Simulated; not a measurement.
**GaN (F-43m): Be_Ga, q = 0**

Wanted: the geometry of Be_Ga at charge 0 in GaN (F-43m), and the states that it brings. We take a cell of 54 host atoms with 1 Ga taken out and 1 Be put in.

Calculated with an electronic-structure code; plane-wave PAW DFT, r2SCAN; relaxation of all atoms of a supercell; PAW set soft_1.

**1. The starting structure**

The cell holds 54 atoms: 26 Ga, 27 N and 1 Be. Cell: a = 9.542 Å, b = 9.542 Å, c = 9.542 Å, α = 60.0°, β = 60.0°, γ = 60.0°. It derives from GaN (space group F-43m). Nearest the centre at fractional (0.333, 0.667, 0.667): Be35 at 0.00 Å, N30 at 1.95 Å, N18 at 1.95 Å, N34 at 1.95 Å, N36 at 1.95 Å, Ga33 at 3.18 Å, Ga17 at 3.18 Å, Ga29 at 3.18 Å.

Structure file:

```xyz
54
Lattice="0.0000 6.7473 6.7473 6.7473 0.0000 6.7473 6.7473 6.7473 0.0000" Properties=species:S:1:pos:R:3 pbc="T T T"
Ga    0.0000    0.0000    0.0000
N     1.1245    1.1245    1.1245
Ga    2.2491    2.2491    0.0000
N     3.3736    3.3736    1.1245
Ga    4.4982    4.4982    0.0000
N     5.6227    5.6227    1.1245
Ga    2.2491    0.0000    2.2491
N     3.3736    1.1245    3.3736
Ga    4.4982    2.2491    2.2491
N     5.6227    3.3736    3.3736
Ga    6.7473    4.4982    2.2491
N     7.8718    5.6227    3.3736
Ga    4.4982    0.0000    4.4982
N     5.6227    1.1245    5.6227
Ga    6.7473    2.2491    4.4982
N     7.8718    3.3736    5.6227
Ga    8.9964    4.4982    4.4982
N    10.1209    5.6227    5.6227
Ga    0.0000    2.2491    2.2491
N     1.1245    3.3736    3.3736
Ga    2.2491    4.4982    2.2491
N     3.3736    5.6227    3.3736
Ga    4.4982    6.7473    2.2491
N     5.6227    7.8718    3.3736
Ga    2.2491    2.2491    4.4982
N     3.3736    3.3736    5.6227
Ga    4.4982    4.4982    4.4982
N     5.6227    5.6227    5.6227
Ga    6.7473    6.7473    4.4982
N     7.8718    7.8718    5.6227
Ga    4.4982    2.2491    6.7473
N     5.6227    3.3736    7.8718
Ga    6.7473    4.4982    6.7473
N     7.8718    5.6227    7.8718
Be    8.9964    6.7473    6.7473
N    10.1209    7.8718    7.8718
Ga    0.0000    4.4982    4.4982
N     1.1245    5.6227    5.6227
Ga    2.2491    6.7473    4.4982
N     3.3736    7.8718    5.6227
Ga    4.4982    8.9964    4.4982
N     5.6227   10.1209    5.6227
Ga    2.2491    4.4982    6.7473
N     3.3736    5.6227    7.8718
Ga    4.4982    6.7473    6.7473
N     5.6227    7.8718    7.8718
Ga    6.7473    8.9964    6.7473
N     7.8718   10.1209    7.8718
Ga    4.4982    4.4982    8.9964
N     5.6227    5.6227   10.1209
Ga    6.7473    6.7473    8.9964
N     7.8718    7.8718   10.1209
Ga    8.9964    8.9964    8.9964
N    10.1209   10.1209   10.1209
```

The host's dielectric constants go in as inputs: 6.00 for the electrons alone, 10.56 with the ions, computed on the host (DFPT, PBEsol, on the r2SCAN cell), and a cell off the functional's own equilibrium shifts the ionic part.

The cell's shortest repeat is 9.5 Å.

Spin is on, and the cell's moment is fixed at 1 μB.

**2. Relaxation, r2SCAN**

Each atom starts 0.05 Å or so off its site in a random direction: a symmetric start keeps its symmetry, and would miss off-centre moves and Jahn–Teller distortions. Forces are taken on a 2×2×2 shifted mesh. The electron count is odd, so at least one spin is unpaired; this run locks the moment at 1 μB.

File q0_M1.relax/input.yaml:

```yaml
crystal:
  lattice:
    - [0.0, 2.24909694, 2.24909694]
    - [2.24909694, 0.0, 2.24909694]
    - [2.24909694, 2.24909694, 0.0]
  atoms:
    - { symbol: Ga, position: [0.0, 0.0, 0.0] }
    - { symbol: "N", position: [0.25, 0.25, 0.25] }
  supercell: [3, 3, 3]
  defects: [{ substitution: { at: 34, symbol: Be } }]
basis:
  ecutwfc: 500
  xc_grid: 2
hamiltonian:
  xc: r2scan
  pseudopotentials: { kind: paw, paw: { folder: soft_1 } }
kpoints:
  mp_grid: { grid: [2, 2, 2], shift: [0.5, 0.5, 0.5] }
magnetization:
  spin_polarized: true
  initial_magnetization: 1
  spin_locking: { lock_magnetization: hard }
scf:
  occupations: { method: fixed }
  max_iter: 100
output:
  forces: true
  charged_corrections:
    epsilon: 6.0
    static_epsilon: 10.56
    defect_position: [0.333333, 0.666667, 0.666667]
relax:
  f_tol: 0.02
  max_steps: 60
  random_displacement: { amplitude: 0.05, seed: 3727 }
checkpoint:
  write: "../q0_M1.relax.run"
  compress: false
  write_wavefunctions: false
  write_every: 100000
```

Started as:

```bash
$ dft run input.yaml --threads 8 --pin off --max-ram 18841MiB --backend cpu --events-out ev --progress --plain --runs-dir out
```

Numbers of over 12 decimals in the logs are rounded to 6 here.

The program printed:

```text
[... repeated set-up lines and file paths are left out, and long positions are rounded to six places ...]
Warning: This run holds its total moment fixed (magnetization.spin_locking.lock_magnetization: hard) and mixes its density by anderson or broyden (scf.mixing.algorithm, typed or taken by auto). [...]
Engine: dft, aarch64-unknown-linux-gnu
Pseudopotentials: kind: paw
Pseudopotential: Ga, paw, valence charge 13, recommended cutoff 500 eV (meta_gga), soft_1/Ga.paw
Pseudopotential: N, paw, valence charge 5, recommended cutoff 500 eV (meta_gga), soft_1/N.paw
Pseudopotential: Be, paw, valence charge 2, recommended cutoff 500 eV (meta_gga), soft_1/Be.paw
Functional definition: r2SCAN
  parameter k0 = 0.174
  parameter k1 = 0.065
  parameter a1 = 4.9479
  exchange = r2scan_x(k0 = k0, k1 = k1, a1 = a1)
  correlation = r2scan_c
Crystal: 54 atoms, lattice volume = 614.353 Å³
Basis set: ecut = 500 eV, 15593 PW (Γ), exchange–correlation on 144×144×144 points (8 copies of the dense FFT grid, shifted against one another)
Bands: 292, of which v1, the nominal top of the filled ones, is band 238 counted from 1 (237 counted from 0)
Symmetry: 1 space group operations
k-points: 4 of 8 (time reversal used)
Non-local potential: Ga, projectors of the file, l = 0: 2, l = 1: 2, l = 2: 3, l = 3: 1
Non-local potential: N, projectors of the file, l = 0: 2, l = 1: 2, l = 2: 1
Non-local potential: Be, projectors of the file, l = 0: 2, l = 1: 2, l = 2: 1
PAW form: soft (Blöchl's): semilocal exchange-correlation on the pseudo side does not see the compensation charge
PAW frozen core: Ga, regenerated for the run's functional (the file was generated under x = pbe(κ = 0.804, μ = 0.219515), c = pbe(β = 0.066725))
PAW frozen core: N, regenerated for the run's functional (the file was generated under x = pbe(κ = 0.804, μ = 0.219515), c = pbe(β = 0.066725))
PAW frozen core: Be, regenerated for the run's functional (the file was generated under x = pbe(κ = 0.804, μ = 0.219515), c = pbe(β = 0.066725))
PAW one-centre angular grid: Ga, 590 points (default); XC on 160 Gauss nodes
PAW one-centre angular grid: N, 302 points (default); XC on 160 Gauss nodes
PAW one-centre angular grid: Be, 302 points (default); XC on 224 Gauss nodes
Initial density: superposition of atomic densities (chi_scale 0.1, normalization cell, long waves kept (reshape's long-wave potential 0.13 eV rms))
Starting moments: Σ|m| = 1 μB on 54 of 54 sites
Initial wavefunctions: pseudopotential atomic-orbital guess
Functional: x = r2scan, c = r2scan; τ floored in thin density (d = 2e-4 eV/Å³)
SCF iter   1: F=—  HF=-109074.659266 eV  |F-HF|=—  |Δ(HF+E_count)|=         —  Δρ=5.74e-2 (↑5.68e-2 ↓5.74e-2)  dr2=6.37e1  dr2_τ=1.85e0  dr2_m=4.32e-2  M=1.000 μB ∫|m|=1.034 μB  β_m=1.20  ethr=3.10e-3  ⟨swp⟩=4.0  Hψ=6178  notcnv=0  defer=394
preconditioner: auto → Resta (q_TF=auto, 2.614 Å⁻¹)  ε∞=4.4  [insulator: Δε(μ)=0.064 eV  Ē_g=17.832 eV  n_scr=168 (ndim 8)  ℏωp=32.7 eV  f_vac=0.000  ε∞_Penn≈4.4]
spin=Collinear: Resta preconditioning applied to the charge; magnetization (m = ρ↑ − ρ↓) channel mixes plain (no charge-response kernel on spin).
SCF iter   2: F=—  HF=-109064.135652 eV  |F-HF|=—  |Δ(HF+E_count)|=    1.05e1  Δρ=3.67e-2 (↑3.67e-2 ↓3.60e-2)  dr2=2.29e1  dr2_τ=9.28e-2  dr2_m=1.22e-3  M=1.000 μB ∫|m|=1.201 μB  β_m=1.20  ethr=3.10e-3  ⟨swp⟩=2.0  Hψ=4436  notcnv=0  defer=405  κ⁻¹=1.0e0(r=1)
SCF iter   3: F=—  HF=-109062.413338 eV  |F-HF|=—  |Δ(HF+E_count)|=    1.72e0  Δρ=1.69e-2 (↑1.64e-2 ↓1.69e-2)  dr2=3.70e0  dr2_τ=2.22e-2  dr2_m=2.07e-3  M=1.000 μB ∫|m|=1.270 μB  β_m=1.20  ethr=3.10e-3  ⟨swp⟩=2.0  Hψ=3847  notcnv=0  defer=405  κ⁻¹=7.7e-2(r=2)
SCF iter   4: F=—  HF=-109062.396419 eV  |F-HF|=—  |Δ(HF+E_count)|=   1.69e-2  Δρ=9.25e-3 (↑9.25e-3 ↓9.07e-3)  dr2=1.15e0  dr2_τ=1.14e-2  dr2_m=3.49e-4  M=1.000 μB ∫|m|=1.246 μB  β_m=1.20  ethr=7.80e-4  ⟨swp⟩=2.0  Hψ=2259  notcnv=0  defer=416  κ⁻¹=1.1e-2(r=3)
SCF iter   5: F=—  HF=-109062.338201 eV  |F-HF|=—  |Δ(HF+E_count)|=   5.82e-2  Δρ=2.35e-3 (↑2.35e-3 ↓2.08e-3)  dr2=6.38e-2  dr2_τ=4.85e-4  dr2_m=7.01e-4  M=1.000 μB ∫|m|=1.233 μB  β_m=1.20  ethr=2.43e-4  ⟨swp⟩=2.5  Hψ=3202  notcnv=0  defer=418  κ⁻¹=4.1e-4(r=4)
SCF iter   6: F=—  HF=-109062.366885 eV  |F-HF|=—  |Δ(HF+E_count)|=   2.87e-2  Δρ=1.80e-3 (↑1.55e-3 ↓1.80e-3)  dr2=2.85e-2  dr2_τ=1.90e-4  dr2_m=2.23e-4  M=1.000 μB ∫|m|=1.241 μB  β_m=1.20  ethr=1.34e-5  ⟨swp⟩=2.1  Hψ=3355  notcnv=0  defer=420  κ⁻¹=2.9e-4(r=5)
SCF iter   7: F=—  HF=-109062.385945 eV  |F-HF|=—  |Δ(HF+E_count)|=   1.91e-2  Δρ=9.16e-4 (↑9.16e-4 ↓8.34e-4)  dr2=8.80e-3  dr2_τ=5.57e-5  dr2_m=6.58e-5  M=1.000 μB ∫|m|=1.243 μB  β_m=1.20  ethr=6.00e-6  ⟨swp⟩=3.0  Hψ=3851  notcnv=0  defer=420  κ⁻¹=1.0e-4(r=6)
SCF iter   8: F=—  HF=-109062.389330 eV  |F-HF|=—  |Δ(HF+E_count)|=   3.39e-3  Δρ=2.16e-4 (↑1.68e-4 ↓2.16e-4)  dr2=4.88e-4  dr2_τ=1.36e-5  dr2_m=5.01e-5  M=1.000 μB ∫|m|=1.239 μB  β_m=1.20  ethr=1.85e-6  ⟨swp⟩=2.0  Hψ=3865  notcnv=0  defer=420  κ⁻¹=2.4e-5(r=7)
SCF iter   9: F=—  HF=-109062.389295 eV  |F-HF|=—  |Δ(HF+E_count)|=   3.43e-5  Δρ=1.17e-4 (↑1.12e-4 ↓1.17e-4)  dr2=1.05e-4  dr2_τ=1.57e-6  dr2_m=9.98e-7  M=1.000 μB ∫|m|=1.240 μB  β_m=1.20  ethr=1.03e-7  ⟨swp⟩=2.0  Hψ=3804  notcnv=0  defer=420  κ⁻¹=2.7e-6(r=8)
SCF iter  10: F=—  HF=-109062.389642 eV  |F-HF|=—  |Δ(HF+E_count)|=   3.47e-4  Δρ=6.19e-5 (↑6.19e-5 ↓5.85e-5)  dr2=2.38e-5  dr2_τ=4.66e-7  dr2_m=2.01e-7  M=1.000 μB ∫|m|=1.239 μB  β_m=1.20  ethr=2.22e-8  ⟨swp⟩=2.0  Hψ=3837  notcnv=0  defer=420  κ⁻¹=1.7e-6(r=8)
SCF iter  11: F=—  HF=-109062.389778 eV  |F-HF|=—  |Δ(HF+E_count)|=   1.36e-4  Δρ=2.96e-5 (↑2.88e-5 ↓2.96e-5)  dr2=6.91e-6  dr2_τ=8.27e-8  dr2_m=3.05e-8  M=1.000 μB ∫|m|=1.239 μB  β_m=1.20  ethr=2.11e-9  ⟨swp⟩=4.0  Hψ=6933  notcnv=0  κ⁻¹=9.4e-7(r=8)
SCF iter  12: F=-109062.389806 eV  HF=-109062.389802 eV  |F-HF|=3.86e-6  |Δ(HF+E_count)|=   2.37e-5  Δρ=1.57e-5 (↑1.56e-5 ↓1.57e-5)  dr2=2.53e-6  dr2_τ=2.29e-8  dr2_m=1.78e-8  M=1.000 μB ∫|m|=1.239 μB  ethr=1.46e-9  ⟨swp⟩=3.0  Hψ=6084  notcnv=0
SCF 1 converged in 12 iterations: F = -109062.389806 eV  dr2 = 2.53e-6
  greatest PAW one-centre occupation: 0.994 electrons in one spin orbital (limit 2), on the Ga atom at site 22 (counted from 0), in its partial waves of l = 2
relax step   1: F+E_penalty+E_count = -109062.38980554 eV  Δ(F+E_penalty+E_count) = +0.000e0 eV  max|allowed force component| = 1.657e0 eV/Å  Δτ_max = 0.0000 Å  (12 SCF iters, dr2 threshold 1.00e-5 eV, accepted)
[... the SCF cycles and remarks between the steps are left out from here to the last step ...]
relax step   2: F+E_penalty+E_count = -109063.53838252 eV  Δ(F+E_penalty+E_count) = -1.149e0 eV  max|allowed force component| = 7.378e-1 eV/Å  Δτ_max = 0.1057 Å  (8 SCF iters, dr2 threshold 1.00e-4 eV, accepted)
relax step   3: F+E_penalty+E_count = -109063.86942620 eV  Δ(F+E_penalty+E_count) = -3.310e-1 eV  max|allowed force component| = 1.090e-1 eV/Å  Δτ_max = 0.0496 Å  (8 SCF iters, dr2 threshold 3.40e-5 eV, accepted)
relax step   4: F+E_penalty+E_count = -109063.87153019 eV  Δ(F+E_penalty+E_count) = -2.104e-3 eV  max|allowed force component| = 2.498e-2 eV/Å  Δτ_max = 0.0054 Å  (8 SCF iters, dr2 threshold 7.42e-7 eV, accepted)
SCF iter   1: F=—  HF=-109063.871679 eV  |F-HF|=—  |Δ(HF+E_count)|=         —  Δρ=8.50e-5 (↑7.93e-5 ↓8.50e-5)  dr2=6.83e-5  dr2_τ=3.81e-5  dr2_m=4.68e-7  M=1.000 μB ∫|m|=1.247 μB  β_m=1.20  ethr=1.31e-7  ⟨swp⟩=2.2  Hψ=4526  notcnv=0  defer=420
SCF iter   2: F=—  HF=-109063.871688 eV  |F-HF|=—  |Δ(HF+E_count)|=   8.62e-6  Δρ=5.86e-5 (↑5.86e-5 ↓5.81e-5)  dr2=3.29e-5  dr2_τ=8.74e-8  dr2_m=8.96e-9  M=1.000 μB ∫|m|=1.247 μB  β_m=1.20  ethr=1.44e-8  ⟨swp⟩=2.0  Hψ=4303  notcnv=0  defer=397  κ⁻¹=1.0e0(r=1)
SCF iter   3: F=—  HF=-109063.871684 eV  |F-HF|=—  |Δ(HF+E_count)|=   3.65e-6  Δρ=2.93e-5 (↑2.87e-5 ↓2.93e-5)  dr2=8.61e-6  dr2_τ=5.03e-8  dr2_m=5.71e-9  M=1.000 μB ∫|m|=1.247 μB  β_m=1.20  ethr=6.93e-9  ⟨swp⟩=2.2  Hψ=3493  notcnv=0  defer=397  κ⁻¹=1.8e-1(r=2)
SCF iter   4: F=—  HF=-109063.871684 eV  |F-HF|=—  |Δ(HF+E_count)|=   1.92e-7  Δρ=8.45e-6 (↑8.45e-6 ↓8.37e-6)  dr2=1.45e-6  dr2_τ=1.04e-8  dr2_m=1.37e-9  M=1.000 μB ∫|m|=1.247 μB  β_m=1.20  ethr=1.81e-9  ⟨swp⟩=2.0  Hψ=3602  notcnv=0  defer=397  κ⁻¹=1.3e-2(r=3)
SCF iter   5: F=—  HF=-109063.871685 eV  |F-HF|=—  |Δ(HF+E_count)|=   4.34e-7  Δρ=3.89e-6 (↑3.89e-6 ↓3.78e-6)  dr2=3.52e-7  dr2_τ=1.29e-9  dr2_m=8.83e-10  M=1.000 μB ∫|m|=1.247 μB  β_m=1.20  ethr=3.05e-10  ⟨swp⟩=2.0  Hψ=3643  notcnv=0  defer=397  κ⁻¹=1.6e-3(r=4)
SCF iter   6: F=—  HF=-109063.871685 eV  |F-HF|=—  |Δ(HF+E_count)|=   7.20e-8  Δρ=2.53e-6 (↑2.30e-6 ↓2.53e-6)  dr2=1.24e-7  dr2_τ=4.49e-10  dr2_m=3.93e-10  M=1.000 μB ∫|m|=1.247 μB  β_m=1.20  ethr=2.11e-11  ⟨swp⟩=3.0  Hψ=6110  notcnv=0  κ⁻¹=6.5e-4(r=5)
SCF iter   7: F=-109063.871685 eV  HF=-109063.871685 eV  |F-HF|=6.93e-9  |Δ(HF+E_count)|=   2.34e-9  Δρ=6.07e-7 (↑5.42e-7 ↓6.07e-7)  dr2=6.02e-9  dr2_τ=6.82e-11  dr2_m=2.89e-10  M=1.000 μB ∫|m|=1.247 μB  ethr=2.11e-11  ⟨swp⟩=3.0  Hψ=5972  notcnv=0
SCF 5 converged in 7 iterations: F = -109063.871685 eV  dr2 = 6.02e-9
relax step   5: F+E_penalty+E_count = -109063.87168466 eV  Δ(F+E_penalty+E_count) = -1.545e-4 eV  max|allowed force component| = 1.310e-2 eV/Å  Δτ_max = 0.0014 Å  (7 SCF iters, accepted)
NSCF: frozen V_eff on 4 k-points
the band table was solved once a step of the walk had ended and its energy, with any forces and stress, was formed, with the checks that follow a solve (9205 applications of the Hamiltonian). They found nothing against the state; [...]
iter 1 solved again at ethr=1.26e-12 eV; its pass at ethr=3.10e-3 eV (dr2=5.99e-9 eV) is discarded
SCF iter   1: F=—  HF=-109063.871685 eV  |F-HF|=—  |Δ(HF+E_count)|=         —  Δρ=6.07e-7 (↑5.42e-7 ↓6.07e-7)  dr2=6.01e-9  dr2_τ=6.80e-11  dr2_m=2.89e-10  M=1.000 μB ∫|m|=1.247 μB  β_m=1.20  ethr=1.26e-12  ⟨swp⟩=2.0  Hψ=8264  notcnv=0
SCF iter   2: F=-109063.871685 eV  HF=-109063.871685 eV  |F-HF|=4.66e-9  |Δ(HF+E_count)|=   4.25e-9  Δρ=3.73e-7 (↑3.73e-7 ↓3.71e-7)  dr2=2.71e-9  dr2_τ=2.17e-11  dr2_m=1.35e-11  M=1.000 μB ∫|m|=1.247 μB  ethr=1.26e-12  ⟨swp⟩=2.0  Hψ=4268  notcnv=0
SCF 6 converged in 2 iterations: F = -109063.871685 eV  dr2 = 2.71e-9
NSCF: frozen V_eff on 4 k-points
the band table was solved once a step of the walk had ended and its energy, with any forces and stress, was formed, with the checks that follow a solve (7051 applications of the Hamiltonian). They found nothing against the state; [...]
SCF converged after 2 iterations
Stability not checked: this state was not tested for a lower state beside it, because the mixer in use, unlike msr1, does not test its closes by its own steps (another_mixer; see scf.mixing.algorithm and scf.lower_state_search)
Magnetization: 1.0000 μB (238.0000 up, 237.0000 down)
Absolute magnetization: 1.2471 μB (∫|ρ↑−ρ↓|, with the PAW one-centre terms)
Spin contamination: 0.0013 ħ² per cell (⟨S²⟩ above its minimum at these occupations)
Per-site moments (μB) at R_I (Å): [(0.000628399, 0.803029), (0.020010, 0.803157), (0.000653387, 0.801780), [... 51 left out ...]
Free energy (F): -109063.871685 eV
Harris-Foulkes:  -109063.871685 eV  (|F-HF|=4.66e-9)
Internal energy: -109063.871685 eV  (E = F + TS)
E sigma→0 (E₀):  -109063.871685 eV
Fermi energy:    9.177034 (↑ 9.092670, ↓ 9.177034) eV
--- Per-component energies (eV) ---
  E_band       = -497.617176
  E_kinetic    = 6386.385225
  E_local      = -37740.246345  (includes V_loc(G=0)·N_el)
  E_nonlocal   = -1342.847505
  E_hartree    = 23752.202921
  E_xc         = -3085.652489
  E_vxc        = -3739.821335  (∫ρ·V_xc dr)
  E_paw        = -55862.036012  (= ΣΔE_a)
  E_vpaw       = -11769.983603  (= ΣTr[D̂ρ^β])
  E_aug_tail   = 0.000424  (compensation charges beyond the density's cutoff)
  E_vtau       = 204.489836  (kinetic-family band-sum trace: ∫τ·v_τ [+ j·A + Jᵃ·Aᵃ] dr)
  E_ewald      = -41153.887928
  E_core_change = -17.789976  (= ΣΔE_core)
  E_smearing   = -0.000000  (= −TS)
  E_closure    = 0.000000  (closes the sum)
  Σ components = -109063.871685   (vs F -109063.871685, Δ=0.00e0)
--- Forces (eV/Å), atoms counted from 1 ---
  atom   1  Ga    -0.00120411     0.00117572     0.00151401
  atom   2  N      0.00052395    -0.00073617    -0.00249284
  [... 14 atoms left out ...]
  atom  17  Ga    -0.00062406     0.00075176     0.00157106
  atom  18  N      0.00088843    -0.00327634    -0.00273366
  [... 6 atoms left out ...]
  atom  25  Ga    -0.00174106    -0.00075342     0.00101097
  [... 3 atoms left out ...]
  atom  29  Ga     0.00098043    -0.00134157     0.00238239
  atom  30  N     -0.00738454     0.00340259    -0.00522971
  [... 2 atoms left out ...]
  atom  33  Ga     0.00166001     0.00260410     0.00213176
  atom  34  N     -0.00667456    -0.00695084     0.00326685
  atom  35  Be     0.01310900     0.00778481     0.00732184
  atom  36  N     -0.00640788    -0.00694450    -0.00733219
  [... 10 atoms left out ...]
  atom  47  Ga     0.00047453    -0.00039971     0.00086711
  [... 7 atoms left out ...]
  max |Σ_I F_I| component: 7.68e-3 eV/Å
--- Band table (eV; the first three rows and the last of 8) ---
  k-point 0 ↑: bands = ["-7.4908", "-7.0248", "-6.8468", "-6.8465", [... 284 left out ...] "18.5798", "18.7498", "19.3976", "19.8378"]
  k-point 1 ↑: bands = ["-7.3137", "-7.1466", "-7.0108", "-6.9124", [... 284 left out ...] "18.2824", "18.8394", "19.0155", "19.1453"]
  [... further k-points left out ...]
--- Relaxed structure (5 steps of the walk, 5 accepted, 0 SCFs on fresh bases) ---
  F+E_penalty+E_count = -109063.87168466 eV   max|allowed force component| = 1.310e-2 eV/Å
  atoms:
    - { symbol: Ga, position: [-0.000446, -0.001124, 0.000878] }
    - { symbol: N, position: [0.082437, 0.082398, 0.084379] }
    [... 14 atoms left out ...]
    - { symbol: Ga, position: [0.003447, 0.666404, 0.668459] }
    - { symbol: N, position: [0.095892, 0.744500, 0.746522] }
    [... 6 atoms left out ...]
    - { symbol: Ga, position: [0.333376, 0.336366, -0.004058] }
    [... 3 atoms left out ...]
    - { symbol: Ga, position: [0.333350, 0.336552, 0.668483] }
    - { symbol: N, position: [0.411001, 0.429725, 0.746400] }
    [... 2 atoms left out ...]
    - { symbol: Ga, position: [0.333333, 0.666402, 0.338617] }
    - { symbol: N, position: [0.411012, 0.744352, 0.431723] }
    - { symbol: Be, position: [0.334317, 0.665720, 0.668146] }
    - { symbol: N, position: [0.410820, 0.744091, 0.746111] }
    [... 10 atoms left out ...]
    - { symbol: Ga, position: [0.660854, 0.336395, 0.668456] }
    [... 7 atoms left out ...]
```

Run time: 5.1 min. Hardware: 8 threads of Arm Neoverse V2, shared host; peak memory 8.4 GiB; 37 min of CPU time.

Step by step:

| step | energy less that of the first step (eV) | largest force component (eV/Å) |
| --- | --- | --- |
| 1 | 0.0000 | 1.6572 |
| 2 | -1.1486 | 0.7378 |
| 3 | -1.4796 | 0.1090 |
| 4 | -1.4817 | 0.0250 |
| 5 | -1.4819 | 0.0131 |

The atoms that moved most (Å, from the sites as typed, ahead of the random displacement, the mean shift of all atoms taken out):

| atom | dx | dy | dz | length |
| --- | --- | --- | --- | --- |
| N36 | -0.067 | -0.068 | -0.068 | 0.117 |
| N30 | 0.063 | -0.065 | 0.061 | 0.109 |
| N34 | 0.062 | 0.061 | -0.065 | 0.109 |
| N18 | -0.062 | 0.059 | 0.059 | 0.104 |
| Ga29 | 0.033 | 0.010 | 0.033 | 0.048 |
| Ga33 | 0.033 | 0.033 | 0.010 | 0.048 |
| Ga17 | 0.009 | 0.033 | 0.033 | 0.048 |
| Ga5 | -0.031 | 0.032 | -0.006 | 0.045 |

The largest force component ends at 0.0131 eV/Å, within the tolerance of 0.02 eV/Å. The energy fell by 1.48 eV, counted from the randomly displaced start.

Neighbours of Be35 at the end:

| atom | distance (Å) |
| --- | --- |
| N36 | 1.814 |
| N30 | 1.839 |
| N34 | 1.842 |
| N18 | 1.858 |
| Ga53 | 3.120 |
| Ga31 | 3.126 |
| Ga23 | 3.127 |
| Ga47 | 3.129 |
| Ga51 | 3.131 |
| Ga25 | 3.135 |
| Ga21 | 3.138 |
| Ga13 | 3.143 |
| Ga29 | 3.144 |
| Ga5 | 3.144 |
| Ga33 | 3.146 |
| Ga17 | 3.152 |

**3. Outcome**

```json
{
 "charge": "0",
 "total moment": "1.00 μB, locked in the input",
 "energy gained in the first finished relaxation of this state as set up": "1.48 eV, from the randomly displaced start",
 "largest displacement from the ideal sites": "0.12 Å",
 "neighbours of Be35": "N 1.81, N 1.84, N 1.84, N 1.86, Ga 3.12, Ga 3.13, Ga 3.13, Ga 3.13, Ga 3.13, Ga 3.14, Ga 3.14, Ga 3.14, Ga 3.14, Ga 3.14 Å",
 "move of Be35 off its site": "0.02 Å"
}
```

**Reading.** At charge 0 the cell relaxes by 1.48 eV from its start (a figure that depends in part on that start) in its first finished relaxation; after the last one (r2SCAN) atoms stand up to 0.12 Å from the ideal sites. The energy fell by 1.482 eV from the randomly displaced start; against the sites as typed, N36 ends farthest off, by 0.12 Å, once the mean shift is taken out. The character of the states at the filling edge was not obtained, because no run with that analysis finished for this charge. What this leaves open: r2SCAN makes the gap too small and tends to spread out bound carriers.

[Logs are printed without paths, hosts, clocks, repeated set-up lines and the standing remarks that a program may print on its own settings, such as how far it seeks lower states.]

[Hosts, paths, dates, database ids (printed as entryN), source tags and the programs' standing remarks are cut or masked in the printed files.]

[A defect's name tells the site on which it was built; relaxed atoms can leave that site.]

[For some hosts the program warned that the k-mesh of the response run may be too coarse for force constants and the static dielectric constant; such warnings are not shown here.]
